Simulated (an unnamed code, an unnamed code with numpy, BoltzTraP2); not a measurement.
## CsKH2 (invented, alpha-NaFeO2 type): electron mobility, acoustic against temperature, fitted and tested on a withheld row

System: CsKH2 (invented, alpha-NaFeO2 type), 1 K, 1 Cs and 2 H in the cell, space group R-3m. Cell as run: a = 7.198, b = 7.198, c = 7.198 Å, angles 32.7, 32.7, 32.7°, 4 atoms. From the study “CsKH2 (invented, alpha-NaFeO2 type): polar coupling, polarons and model mobilities”.

Method: DFT LDA, scalar-relativistic, plane waves, PAW (unnamed code). Settings shared by all rows: cutoff 420 eV. The relaxation-time mobilities include in-scattering, computed again from the inputs after a first pass without it. The continuum model cannot tell whether a carrier traps itself on a few atoms, as holes do in many halides and oxides. Two models stand side by side: the polaron model dresses the carrier and counts polar modes alone, while the relaxation-time model keeps the bare mass and adds acoustic and impurity scattering, so their mobilities need not agree. Hellwarth's formula also reads low where kT is well under the phonon energy, by about 3kT/2ħω. These are closed-form models on parabolic, isotropic bands, good for trends.

Models at n = N_ionised = 1e16 cm^-3; no intervalley or optical deformation scattering.

The table, with one value held back:

| temperature (K) | electron mobility, acoustic (cm²/Vs) |
| --- | --- |
| 100 | 9890 |
| 150 | 5390 |
| 200 | 3500 |
| 300 | ? |
| 400 | 1240 |
| 500 | 885 |
| 700 | 534 |

Fit the rows given and predict the electron mobility, acoustic at temperature = 300 K.

**Law.** Phonon-limited mobilities often follow a power of the temperature over a limited range, a straight line of ln μ against ln T. Only rows from 200 K up are used. In symbols, ln μ = c0 + c1 ln T, with electron mobility, acoustic in cm²/Vs.

**Fit.** Least squares on 4 rows: the means are 6.01388 for ln T and 7.08735 for ln μ; the sums about the means are Sxx = 0.841449 and Sxy = -1.2628. So c1 = Sxy/Sxx = -1.5007 and c0 = 7.08735 − c1 × 6.01388 = 16.113.

| temperature (K) | ln T | ln μ | computed | fit | computed − fit |
| --- | --- | --- | --- | --- | --- |
| 200 | 5.2983 | 8.1605 | 3500 | 3504.6 | -4.6 |
| 400 | 5.9915 | 7.1229 | 1240 | 1238.4 | 1.6 |
| 500 | 6.2146 | 6.7856 | 885 | 886.0 | -1.0 |
| 700 | 6.5511 | 6.2804 | 534 | 534.7 | -0.7 |

The exponent is c1 = -1.5, so μ goes as T^-1.5 over this range. This recovers the T^(−3/2) law that the deformation-potential formula has built in.

**Prediction.** At temperature = 300 K, ln T = 5.7038, the fit gives ln μ = 7.5533, so the law predicts 1907.0 cm²/Vs. The computed value is 1900 cm²/Vs, 7.0 below the prediction (0.4 % of it). The row lies between fitted rows, so this is an interpolation.

Measured cost of this study's runs, whether or not they are used above (LDA, CsKH2, 4 atoms), all on 2 threads of Arm Neoverse V2, shared host:

| program | run | k-mesh | cutoff | dense mesh | runs | wall time |
| --- | --- | --- | --- | --- | --- | --- |
| unnamed code | SCF | 6×6×6 | 420 eV | – | 2 | 1.1 to 1.3 s each |
| unnamed code | cell relaxation | 9×9×9 | 420 eV | – | 3 | 8.5 to 21 s each |
| unnamed code | SCF, dense-mesh levels and bands, from a saved state | 9×9×9 | 420 eV | 18×18×18 | 1 | 16 s |
| unnamed code | SCF and states at listed k-points, from a saved state | 9×9×9 | 420 eV | – | 1 | 8.2 s |
| BoltzTraP2 | BoltzTraP2 interpolation and integration | – | – | 18×18×18 | 1 | 5.9 s |
| unnamed code | relaxation of atoms and states at listed k-points | 6×6×6 | 420 eV | – | 6 | 3.9 to 5.3 s each |
| unnamed code | DFPT phonons | 9×9×9 | 420 eV | – | 1 | 3.2 min |

[Hosts, paths, dates, database ids (printed as entryN), source tags and the programs' standing remarks are cut or masked in the printed files.]
